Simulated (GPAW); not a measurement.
# Core-hole calculation of the Br K edge in MnBr2 (P-3m1), part 2 of 3

How does the Br K edge of MnBr2 (P-3m1) move when the bonds are compressed or stretched?

GPAW 26.7.0; X-ray absorption from dipole matrix elements to empty bands, plane-wave PAW LDA.

So far. Step 2 (The field without a hole): The mesh shows a gap of 1.05 eV, so the hole is first treated in a charged cell, without the excited electron.

The database entry behind the starting cell has ideal inner coordinates that were not refined, so it need not match the best structure at ambient conditions.

## Step 4: Spectrum with FCH, Br atom 1

The holes are 6.6 Å apart. In GPAW the data set carries the hole's charge, so charge=0 means a charged cell and charge=-1 a neutral one. The excited electron is left out and a uniform background balances the charge. After the field has converged, empty bands are computed with the density fixed and the dipole matrix elements are summed.

The absorber has 3 Mn at 2.69 Å (pyramidal, site symmetry 3m).

xas.py reads:

```python
import numpy as np
from ase import Atoms
from ase.parallel import parprint, paropen
from gpaw import GPAW, PW, FermiDirac, Mixer, MixerDif, setup_paths
from gpaw.test import gen
setup_paths.insert(0, '.')
gen('Br', name='fch1s', xcname='LDA', corehole=(1, 0, 1), write_xml=True)
from gpaw.mpi import world
world.barrier()

atoms = Atoms('Br6Mn3',
    cell=[[-5.73, 3.30821704, 0],
     [-5.73, -3.30821704, 0],
     [3.82, 0, 6.19]],
    scaled_positions=[[0.25, 0.91666667, 0.75],
     [0.58333333, 0.25, 0.75],
     [0.91666667, 0.58333333, 0.75],
     [0.41666667, 0.75, 0.25],
     [0.75, 0.08333333, 0.25],
     [0.08333333, 0.41666667, 0.25],
     [0, 0, 0],
     [0.33333333, 0.33333333, 0],
     [0.66666667, 0.66666667, 0]],
    magmoms=[0.0, 0.0, 0.0, 0.0, 0.0, 0.0, 4.0, 4.0, 4.0],
    pbc=True)
atoms.calc = calc = GPAW(legacy_gpaw=True, mode=PW(430), xc='LDA', setups={0: 'fch1s'},
    kpts={'size': (2, 2, 2), 'gamma': True}, occupations=FermiDirac(0.02),
    charge=0, mixer=MixerDif(0.05, 8, 50), maxiter=150,
    convergence={'density': 0.0001}, txt='scf.txt')
energy = atoms.get_potential_energy() + calc.get_reference_energy()
ef = calc.get_fermi_level()
out = dict(energy=energy, fermi=ef, forces=atoms.get_forces().tolist(), magmoms=atoms.get_magnetic_moments().tolist())
parprint(f'all-electron energy {energy:.4f} eV, Fermi level {ef:.4f} eV')
ev = np.array([[calc.get_eigenvalues(k, s) for k in range(len(calc.get_ibz_k_points()))] for s in range(calc.get_number_of_spins())])
out['homo'], out['lumo'], out['counts'] = ev[ev < ef].max(), ev[ev > ef].min(), sorted(set((ev < ef).sum((0, 2)).tolist()))
out['filled'] = (ev[:, 0] < ef).sum(1).tolist()

from ase.units import Ha
from gpaw.xas import dipole_matrix_elements
nb = int(calc.get_number_of_electrons() / 2) + 157
top, nb = nb, nb + 8 + nb // 12
nscf = calc.fixed_density(kpts={'size': (3, 3, 3), 'gamma': True}, nbands=nb,
    convergence={'bands': top, 'eigenstates': 1e-5}, maxiter=60, txt='nscf.txt')
cell = atoms.cell.array
ops = [cell.T @ U.T @ np.linalg.inv(cell.T) for U in nscf.wfs.kd.symmetry.op_scc]
filled = [51, 36]  # bands filled in the ground state, by spin
E = np.arange(-6, 34, 0.1)
fwhm = np.interp(E, [4, 25], [2.52, 3.5])
Y, X, zero, highest = 0, 0, 1e9, 1e9
for spin in range(nscf.get_number_of_spins()):
    wfs = nscf.wfs
    A = dipole_matrix_elements(wfs.setups[0])
    eps = np.zeros((wfs.kd.nibzkpts, nb))
    d = np.zeros((3, A.shape[1], wfs.kd.nibzkpts, nb), complex)
    for kpt in wfs.kpt_u:
        if kpt.s == spin and 0 in kpt.P_ani:
            eps[kpt.k] = kpt.eps_n * Ha
            d[:, :, kpt.k] = (kpt.weight * wfs.nspins / 2) ** 0.5 * np.inner(A, kpt.P_ani[0])
    world.sum(eps)
    world.sum(d)
    T = np.einsum('amkn,bmkn->abkn', d, d.conj()).real
    T = sum(np.einsum('ai,ijkn,bj->abkn', R, T, R) for R in ops) / len(ops)
    empty = np.ones_like(eps, bool) & (np.arange(nb) >= filled[spin])
    zero, highest = min(zero, eps[empty].min()), min(highest, eps[:, top - 1].min())
    lines = [(eps, T, empty)] if spin == 0 else lines + [(eps, T, empty)]
for eps, T, empty in lines:
    f = np.einsum('aakn->akn', T).reshape(3, -1)
    x = eps.ravel() - zero
    w = np.interp(x, E, fwhm) / 2.35482
    g = np.exp(-0.5 * ((E[:, None] - x) / w) ** 2) / (w * (2 * np.pi) ** 0.5)
    Y = Y + (f * empty.ravel()) @ g.T
    X = X + (f * ~empty.ravel()) @ g.T
out.update(E=E.round(2).tolist(), xas=Y.tolist(), xes=X.tolist(), zero=zero, valid=highest - zero, nk=len(eps), nb=nb)
for i in range(0, len(E), 10):
    parprint(f'{E[i]:7.2f}', *(f'{v:10.3e}' for v in Y[:, i]))
import json
with paropen('out.json', 'w') as f:
    json.dump(out, f)
```

The run is started by

```bash
OMP_NUM_THREADS=1 mpirun -n 2 gpaw python xas.py
```

Numbers of over 12 decimals in the logs are rounded to 6 here.

The log of the run:

```text
Input parameters:
  convergence: {density: 0.0001}
  kpts: {gamma: True,
         size: (2, 2, 2)}
  maxiter: 150
  mixer: {backend: pulay,
          beta: 0.05,
          method: difference,
          nmaxold: 8,
          weight: 50}
  mode: {ecut: 430.0,
         name: pw}
  occupations: {fixmagmom: False,
                name: fermi-dirac,
                width: 0.02}
  setups: {0: fch1s}

Initialize ...

[... PAW data sets ...]

Reference energy: -505742.309493  # eV

Spin-polarized calculation.
Initial magnetic moment: 12.000000

[... convergence settings ...]
Symmetries present (total): 1
  [... symmetry matrices ...]

8 k-points: 2 x 2 x 2 Monkhorst-Pack grid + [1/4,1/4,1/4]
8 k-points in the irreducible part of the Brillouin zone
       k-points in crystal coordinates                weights
   0:     0.00000000    0.00000000    0.00000000          1/8
   1:     0.00000000    0.00000000    0.50000000          1/8
   2:     0.00000000    0.50000000    0.00000000          1/8
   3:     0.00000000    0.50000000    0.50000000          1/8
   4:     0.50000000    0.00000000    0.00000000          1/8
   5:     0.50000000    0.00000000    0.50000000          1/8
   6:     0.50000000    0.50000000    0.00000000          1/8
   7:     0.50000000    0.50000000    0.50000000          1/8

Wave functions: Plane wave expansion
  Cutoff energy: 430.000 eV
  Number of coefficients (min, max): 4736, 4797
  Pulay-stress correction: 0.000000 eV/Ang^3 (de/decut=0.000000)
  Using FFTW library
  Wavefunction extrapolation:
    Improved wavefunction reuse through dual PAW basis

Occupation numbers: Fermi-Dirac:
  width: 0.0200  # eV

Eigensolver
   Davidson(niter=2)

Densities:
  Coarse grid: 32*32*35 grid
  Fine grid: 64*64*70 grid
  Total Charge: 1.000000

Density mixing:
  Method: difference
  Backend: pulay
  Linear mixing parameter: 0.05
  old densities: 8
  Width of damping distribution: 1.1
  Damping of long wavelength oscillations: 50

[... Hamiltonian set-up ...]
Number of atoms: 9
Number of atomic orbitals: 63
Number of bands in calculation: 63
Number of valence electrons: 87
Bands to converge: occupied

... initialized

Initializing position-dependent things.

Density initialized from atomic densities
Creating initial wave functions:
  63 bands from LCAO basis set

              Br       Br

                 Br

                   Br

             Br       Br
        Mn        Mn        Mn

Atomic positions and initial magnetic moments

Positions:
   0 Br    -3.820000   -2.205478    4.642500    ( 0.0000,  0.0000,  0.0000)
   1 Br    -1.910000    1.102739    4.642500    ( 0.0000,  0.0000,  0.0000)
   2 Br    -5.730000    1.102739    4.642500    ( 0.0000,  0.0000,  0.0000)
   3 Br    -5.730000   -1.102739    1.547500    ( 0.0000,  0.0000,  0.0000)
   4 Br    -3.820000    2.205478    1.547500    ( 0.0000,  0.0000,  0.0000)
   5 Br    -1.910000   -1.102739    1.547500    ( 0.0000,  0.0000,  0.0000)
   6 Mn     0.000000    0.000000    0.000000    ( 0.0000,  0.0000,  4.0000)
   7 Mn    -3.820000   -0.000000    0.000000    ( 0.0000,  0.0000,  4.0000)
   8 Mn    -7.640000    0.000000    0.000000    ( 0.0000,  0.0000,  4.0000)

Unit cell:
           periodic     x           y           z      points  spacing
  1. axis:    yes   -5.730000    3.308217    0.000000    32     0.1711
  2. axis:    yes   -5.730000   -3.308217    0.000000    32     0.1711
  3. axis:    yes    3.820000    0.000000    6.190000    35     0.1769

  Lengths:   6.616434   6.616434   7.273823
  Angles:  117.052795 117.052795  60.000000

Effective grid spacing dv^(1/3) = 0.1871

iter:   1  -101.514669                   +12.0740
iter:   2  -100.092055   -1.11  -1.31    +12.4944
iter:   3   -99.476211   -1.79  -1.42    +13.1707
iter:   4   -99.737213   -1.32  -1.49    +14.6397
iter:   5   -99.711939   -2.40  -1.61    +14.9020
[...]
iter:  20   -99.145043c  -5.66  -3.82    +15.0000
iter:  21   -99.144990c  -5.88  -3.84    +15.0000
iter:  22   -99.144986c  -6.76  -4.01c   +15.0000
iter:  23   -99.144986c  -7.67c -4.29c   +15.0000

Converged after 23 iterations.

Dipole moment: (0.173342, -0.626828, 0.609700) |e|*Ang

Total magnetic moment: (0.000000, 0.000000, 15.000000)
Local magnetic moments:
   0 Br ( 0.000000,  0.000000,  0.054996)
   1 Br ( 0.000000,  0.000000,  0.096187)
   2 Br ( 0.000000,  0.000000,  0.096962)
   3 Br ( 0.000000,  0.000000,  0.112242)
   4 Br ( 0.000000,  0.000000,  0.112242)
   5 Br ( 0.000000,  0.000000,  0.112242)
   6 Mn ( 0.000000,  0.000000,  4.290971)
   7 Mn ( 0.000000,  0.000000,  4.290971)
   8 Mn ( 0.000000,  0.000000,  4.290971)

Energy contributions relative to reference atoms: (reference = -505742.309493)

Kinetic:        +33.602261
Potential:      -42.840332
External:        +0.000000
XC:             -89.965203
Entropy (-ST):   -0.000000
Local:           +0.058287
SIC:             +0.000000
--------------------------
Free energy:    -99.144986
Extrapolated:   -99.144986

Spin contamination: 1.000169 electrons
Showing only first 2 kpts
                      Up                     Down
 Kpt  Band  Eigenvalues  Occupancy  Eigenvalues  Occupancy
  0    41      0.99630    1.00000      4.64245    0.00000
  0    42      1.16433    1.00000      4.64978    0.00000
  0    43      1.16433    1.00000      4.64980    0.00000
  0    44      1.28771    1.00000      4.65746    0.00000

  1    41      1.06267    1.00000      4.66409    0.00000
  1    42      1.08165    1.00000      4.68101    0.00000
  1    43      1.17097    1.00000      4.68103    0.00000
  1    44      1.17098    1.00000      4.68627    0.00000

Fermi level: 3.34285

Gap: 1.091 eV
Transition (v -> c):
  (s=0, k=1, n=50, [0.00, 0.00, 0.50]) -> (s=1, k=3, n=36, [0.00, 0.50, 0.50])
Direct/indirect transitions are different
Direct gap: 1.122 eV
Transition at: (s=0->1, k=3, n=50, [0.00, 0.50, 0.50])

Forces in eV/Ang:
  0 Br   -0.00000    0.00000   -1.09228
  1 Br   -0.00000   -0.00001    0.49817
  2 Br    0.00001   -0.00000    0.46642
  3 Br   -0.13712   -0.08775   -0.78493
  4 Br    0.14456   -0.07486   -0.78493
  5 Br   -0.00745    0.16263   -0.78493
  6 Mn    0.90906   -0.51689    0.82910
  7 Mn   -0.90217   -0.52882    0.82910
  8 Mn   -0.00689    1.04571    0.82910
Scalar-relativistic atomic LDA calculation for Br (Bromine, Z=35)
Core hole in 1s state (1s occupation: 1.0)
600 radial gridpoints.
|------------------------------------------------|
|------------------------------------------------|
[... the atom generator's iteration count ...]

Energy contributions:
-------------------------
Kinetic:    +2142.845069
XC:           -78.741202
Potential:  -4170.324093
-------------------------
Total:      -2106.220226

state      eigenvalue         ekin         rmax
-----------------------------------------------
1s^1.0 :  -504.170781   631.991389        0.028
2s^2.0 :   -67.574086   127.413459        0.157
2p^6.0 :   -60.843510   125.515303        0.124
3s^2.0 :    -9.910673    31.007859        0.473
3p^6.0 :    -7.587449    28.723880        0.464
3d^10.0:    -3.468290    23.941289        0.409
4s^2.0 :    -1.234373     5.187207        1.337
4p^5.0 :    -0.725380     3.757730        1.514
-----------------------------------------------
(units: Bohr and Hartree)

Generating PAW setup
Kinetic energy of the core from tauc = 2139.106662
Cutoffs:
rc(s)=2.100
rc(p)=2.100
rc(d)=2.100
rc(vbar)=1.890
rc(comp)=2.100
rc(nct)=2.100

Kinetic energy of the core states: 2113.682007
Charge: 1.0
Core electrons: 27.0
Valence electrons: 7.0
Pseudo-core charge: 0.189290
Shape function alpha=2.268
Pseudo-electron charge 7.686108
state    eigenvalue         norm
--------------------------------
4s(2) :    -1.234373     1.291463
*s    :    -0.234373
4p(5) :    -0.725380     0.982779
*p    :     0.274620
*d    :     0.000000
--------------------------------

Diagonalizing with gridspacing h=0.050

state   all-electron     PAW
-------------------------------
4s:      -1.234373    -1.234982
4p:      -0.725380    -0.725911
*d:                   -0.138078
*f:                   -0.016818
-------------------------------
all-electron energy -505841.4545 eV, Fermi level 3.3428 eV
  -6.00  3.498e-16  3.498e-16  6.655e-16
  -5.00  5.534e-14  5.534e-14  9.469e-14
  -4.00  3.875e-12  3.875e-12  5.909e-12
  -3.00  1.223e-10  1.223e-10  1.656e-10
  -2.00  1.779e-09  1.779e-09  2.152e-09
  -1.00  1.219e-08  1.219e-08  1.349e-08
  -0.00  4.061e-08  4.061e-08  4.283e-08
[...]
31.00  1.533e-07  1.533e-07  1.497e-07
  32.00  1.446e-07  1.446e-07  1.430e-07
  33.00  1.392e-07  1.392e-07  1.406e-07
```

The job ended after 6 min (2 MPI ranks of Arm Neoverse V2, shared host; peak memory 0.76 GiB; 12 min of CPU time).

The Br K spectrum, Br atom 1, full core hole (charged cell) (energy from the lowest empty level; intensity scaled to a mean of 1 over the first 20 eV; polarised curves are means over the symmetry-equivalent atoms):

```tsv
E (eV)	isotropic	ε ⊥ c	ε ∥ c
-2.0	0.01	0.01	0.02
-1.5	0.04	0.04	0.04
-1.0	0.09	0.09	0.10
-0.5	0.19	0.18	0.19
0.0	0.31	0.30	0.32
0.5	0.44	0.43	0.45
1.0	0.55	0.55	0.57
1.5	0.65	0.64	0.67
2.0	0.74	0.73	0.76
2.5	0.84	0.84	0.84
3.0	0.93	0.95	0.90
3.5	0.99	1.02	0.92
4.0	1.00	1.05	0.90
4.5	1.01	1.07	0.88
5.0	1.06	1.13	0.91
5.5	1.18	1.26	1.02
6.0	1.36	1.44	1.20
6.5	1.55	1.62	1.41
7.0	1.69	1.73	1.60
7.5	1.73	1.74	1.72
8.0	1.67	1.63	1.73
8.5	1.50	1.45	1.62
9.0	1.28	1.22	1.40
9.5	1.06	1.02	1.14
10.0	0.87	0.86	0.91
10.5	0.75	0.76	0.75
11.0	0.69	0.70	0.67
11.5	0.67	0.67	0.67
12.0	0.66	0.64	0.71
12.5	0.66	0.61	0.75
13.0	0.65	0.59	0.77
13.5	0.66	0.60	0.78
14.0	0.69	0.65	0.79
14.5	0.75	0.72	0.81
15.0	0.82	0.81	0.85
15.5	0.91	0.92	0.90
16.0	1.00	1.02	0.95
16.5	1.07	1.12	0.99
17.0	1.14	1.19	1.03
17.5	1.18	1.23	1.07
18.0	1.19	1.24	1.10
18.5	1.19	1.22	1.13
19.0	1.18	1.19	1.16
19.5	1.17	1.16	1.18
20.0	1.16	1.14	1.20
20.5	1.17	1.15	1.22
21.0	1.19	1.17	1.24
21.5	1.21	1.19	1.25
22.0	1.21	1.19	1.24
22.5	1.19	1.18	1.21
23.0	1.15	1.15	1.16
23.5	1.11	1.12	1.10
24.0	1.08	1.10	1.04
24.5	1.06	1.09	1.01
25.0	1.06	1.09	1.00
25.5	1.08	1.11	1.03
26.0	1.12	1.13	1.08
26.5	1.16	1.17	1.15
27.0	1.21	1.21	1.22
27.5	1.25	1.24	1.27
28.0	1.26	1.25	1.29
28.5	1.26	1.25	1.28
29.0	1.24	1.24	1.26
29.5	1.22	1.22	1.22
30.0	1.19	1.19	1.18
30.5	1.16	1.17	1.15
31.0	1.13	1.14	1.11
31.5	1.10	1.11	1.08
32.0	1.07	1.07	1.06
```

Main maxima below 30 eV (height): 7.4 eV (1.73), 18.2 eV (1.19), 21.8 eV (1.21) and 28.2 eV (1.27). A K edge sees empty p states on the absorber.

The energy difference (zero at 13454 eV) isn't read as a photon energy: for so heavy an absorber the terms left out (the hole's spin, the functional's error) amount to tens of eV or more.

## Step 5: Supercell without a hole, the energy reference

The cell changes for the next run, so it gets a reference energy of its own.

The cell differs from the one that the last finished run ended in (a 6.616 → 6.481 Å, b 6.616 → 6.481 Å, c 7.274 → 7.125 Å).

scf.py reads:

```python
import numpy as np
from ase import Atoms
from ase.parallel import parprint, paropen
from gpaw import GPAW, PW, FermiDirac, Mixer, MixerDif, setup_paths
from gpaw.test import gen
setup_paths.insert(0, '.')
gen('Br', name='nch1s', xcname='LDA', corehole=(1, 0, 0), write_xml=True)
from gpaw.mpi import world
world.barrier()

atoms = Atoms('Br6Mn3',
    cell=[[-5.6130284, 3.24068346, 0],
     [-5.6130284, -3.24068346, 0],
     [3.74201894, 0, 6.06363801]],
    scaled_positions=[[0.25, 0.91666667, 0.75],
     [0.58333333, 0.25, 0.75],
     [0.91666667, 0.58333333, 0.75],
     [0.41666667, 0.75, 0.25],
     [0.75, 0.08333333, 0.25],
     [0.08333333, 0.41666667, 0.25],
     [0, 0, 0],
     [0.33333333, 0.33333333, 0],
     [0.66666667, 0.66666667, 0]],
    magmoms=[0.0, 0.0, 0.0, 0.0, 0.0, 0.0, 4.0, 4.0, 4.0],
    pbc=True)
atoms.calc = calc = GPAW(legacy_gpaw=True, mode=PW(430), xc='LDA', setups={0: 'nch1s'},
    kpts={'size': (2, 2, 2), 'gamma': True}, occupations=FermiDirac(0.02),
    charge=0, mixer=MixerDif(0.05, 8, 50), maxiter=150,
    convergence={'density': 0.0001}, txt='scf.txt')
energy = atoms.get_potential_energy() + calc.get_reference_energy()
ef = calc.get_fermi_level()
out = dict(energy=energy, fermi=ef, forces=atoms.get_forces().tolist(), magmoms=atoms.get_magnetic_moments().tolist())
parprint(f'all-electron energy {energy:.4f} eV, Fermi level {ef:.4f} eV')
ev = np.array([[calc.get_eigenvalues(k, s) for k in range(len(calc.get_ibz_k_points()))] for s in range(calc.get_number_of_spins())])
out['homo'], out['lumo'], out['counts'] = ev[ev < ef].max(), ev[ev > ef].min(), sorted(set((ev < ef).sum((0, 2)).tolist()))
out['filled'] = (ev[:, 0] < ef).sum(1).tolist()
import json
with paropen('out.json', 'w') as f:
    json.dump(out, f)
```

The run is started by

```bash
OMP_NUM_THREADS=1 mpirun -n 2 gpaw python scf.py
```

The log of the run:

```text
Input parameters:
  convergence: {density: 0.0001}
  kpts: {gamma: True,
         size: (2, 2, 2)}
  maxiter: 150
  mixer: {backend: pulay,
          beta: 0.05,
          method: difference,
          nmaxold: 8,
          weight: 50}
  mode: {ecut: 430.0,
         name: pw}
  occupations: {fixmagmom: False,
                name: fermi-dirac,
                width: 0.02}
  setups: {0: nch1s}

Initialize ...

[...]
4s(2) :    -0.746223     1.280310
*s    :     0.253777
4p(5) :    -0.294109     1.009404
*p    :     0.705891
*d    :     0.000000
--------------------------------

Diagonalizing with gridspacing h=0.050

state   all-electron     PAW
-------------------------------
4s:      -0.746223    -0.746605
4p:      -0.294109    -0.294500
*d:                    0.043415
*f:                    0.075014
-------------------------------
all-electron energy -519291.4185 eV, Fermi level 4.0179 eV
[key lines of the parts left out:]
Converged after 14 iterations.
Dipole moment: (-0.000000, -0.000000, 0.000000) |e|*Ang
Free energy:    -49.736239
Fermi level: 4.01788
```

Run time: 42 s. Hardware: 2 MPI ranks; peak memory 0.41 GiB; 85 s of CPU time.

Reference energy: -519291.419 eV with the cores included.

## Step 6: Spectrum with FCH, Br atom 1

Shorter bonds are expected to push antibonding states and scattering resonances up, and longer ones down; the cell is scaled to test that.

Changed against the first core-hole run: volume scale from 1 to 0.94.

Changes to xas.py since step 4:

```diff
@@ -11,5 +11,5 @@
 atoms = Atoms('Br6Mn3',
-    cell=[[-5.73, 3.30821704, 0],
-     [-5.73, -3.30821704, 0],
-     [3.82, 0, 6.19]],
+    cell=[[-5.6130284, 3.24068346, 0],
+     [-5.6130284, -3.24068346, 0],
+     [3.74201894, 0, 6.06363801]],
     scaled_positions=[[0.25, 0.91666667, 0.75],
@@ -39,3 +39,3 @@
 from gpaw.xas import dipole_matrix_elements
-nb = int(calc.get_number_of_electrons() / 2) + 157
+nb = int(calc.get_number_of_electrons() / 2) + 149
 top, nb = nb, nb + 8 + nb // 12
```

The run is started by

```bash
OMP_NUM_THREADS=1 mpirun -n 2 gpaw python xas.py
```

The log of the run:

```text
Input parameters:
  convergence: {density: 0.0001}
  kpts: {gamma: True,
         size: (2, 2, 2)}
  maxiter: 150
  mixer: {backend: pulay,
          beta: 0.05,
          method: difference,
          nmaxold: 8,
          weight: 50}
  mode: {ecut: 430.0,
         name: pw}
  occupations: {fixmagmom: False,
                name: fermi-dirac,
                width: 0.02}
  setups: {0: fch1s}

Initialize ...

[...]
4s:      -1.234373    -1.234982
4p:      -0.725380    -0.725911
*d:                   -0.138078
*f:                   -0.016818
-------------------------------
all-electron energy -505842.1214 eV, Fermi level 3.9900 eV
  -6.00  3.124e-16  3.124e-16  6.591e-16
  -5.00  4.903e-14  4.904e-14  9.224e-14
  -4.00  3.408e-12  3.408e-12  5.632e-12
  -3.00  1.071e-10  1.071e-10  1.537e-10
[...]
32.00  1.584e-07  1.584e-07  1.504e-07
  33.00  1.484e-07  1.484e-07  1.422e-07
[key lines of the parts left out:]
Converged after 20 iterations.
Dipole moment: (0.132316, -0.612521, 0.575412) |e|*Ang
Free energy:    -99.811948
Fermi level: 3.99001
```

It took 5.4 min on 2 MPI ranks; peak memory 0.73 GiB; 11 min of CPU time.

```tsv
E (eV)	first run	this run
-2.0	0.01	0.01
-1.0	0.09	0.08
0.0	0.31	0.28
1.0	0.55	0.51
2.0	0.74	0.66
3.0	0.93	0.86
4.0	1.00	1.02
5.0	1.06	1.08
6.0	1.36	1.31
7.0	1.69	1.65
8.0	1.67	1.74
9.0	1.28	1.47
10.0	0.87	1.04
11.0	0.69	0.78
12.0	0.66	0.71
13.0	0.65	0.69
14.0	0.69	0.68
15.0	0.82	0.75
16.0	1.00	0.89
17.0	1.14	1.04
18.0	1.19	1.15
19.0	1.18	1.17
20.0	1.16	1.13
21.0	1.19	1.13
22.0	1.21	1.18
23.0	1.15	1.19
24.0	1.08	1.14
25.0	1.06	1.06
26.0	1.12	1.05
27.0	1.21	1.10
28.0	1.26	1.20
29.0	1.24	1.27
30.0	1.19	1.27
31.0	1.13	1.22
32.0	1.07	1.15
```

Against the first run the r.m.s. difference is 7 %. The highest intensity below 24 eV goes from 7.4 eV (1.73) to 7.8 eV (1.75).

The photon energy of the zero moves by +0.04 eV.

(Continued in part 3 of 3.)

[Banner, clock and machine lines of the logs are left out without a mark of their own.]

[Logs are printed without paths, hosts, clocks, repeated set-up lines and the standing remarks that a program may print on its own settings, such as how far it seeks lower states.]

[Hosts, paths, dates, database ids (printed as entryN), source tags and the programs' standing remarks are cut or masked in the printed files.]

[Lists of maxima count a maximum above −3 eV only where it reaches 4 % of the highest in the window and stands out from its surroundings by 2 % of it (1.5 % where it reaches 55 %); shoulders and weaker maxima are passed over, and of the rest the first, up to two pre-edge ones and the few strongest are named.]
